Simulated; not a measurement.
Records of electronic-structure calculations.

```
Y2TiFe3, from a guessed structure to a relaxed one
1.0
     2.63611    1.52196    4.04404
    -2.63611    1.52196    4.04404
     0.00000   -3.04392    4.04404
Y Fe Ti
2 3 1
Direct
  0.37576 0.37576 0.37576
  0.62424 0.62424 0.62424
  0.50000 0.00000 0.00000
  0.00000 0.50000 0.00000
  0.00000 0.00000 0.50000
  0.00000 0.00000 0.00000
# method: DFT, PBEsol, plane-wave PAW, files of the set soft_1, scalar-relativistic, ferromagnetic start, cell and ions relaxed at zero pressure; PAW set soft_1
# program: unnamed code
# settings: cutoff 420 eV, 6×6×6 k-mesh, Fermi-Dirac occupations, smearing width 0.05 eV, collinear spin, PAW set soft 1, starting moments 0 0 3 3 3 1 μB
# cost: 1 run, 17 s in all on 4 threads of AMD EPYC 9R45 (Zen 5), shared host (the runs of this entry)
# notes: The run is spin-polarised, with a total moment of 2.89 μB a cell (absolute 6.36). The program’s warnings: seeded moment not kept.
# space group, relaxed: R-3m
# conventional cell: a = 5.272, b = 5.272, c = 12.132 Å; α = 90.0°, β = 90.0°, γ = 120.0°
# volume per atom: 16.22 Å³ (guess 17.11)
# total moment: 2.89 μB in the cell of 6 atoms
```

[Logs are printed without paths, hosts, clocks, repeated set-up lines and the standing remarks that a program may print on its own settings, such as how far it seeks lower states.]

[Hosts, paths, dates, database ids (printed as entryN), source tags and the programs' standing remarks are cut or masked in the printed files.]
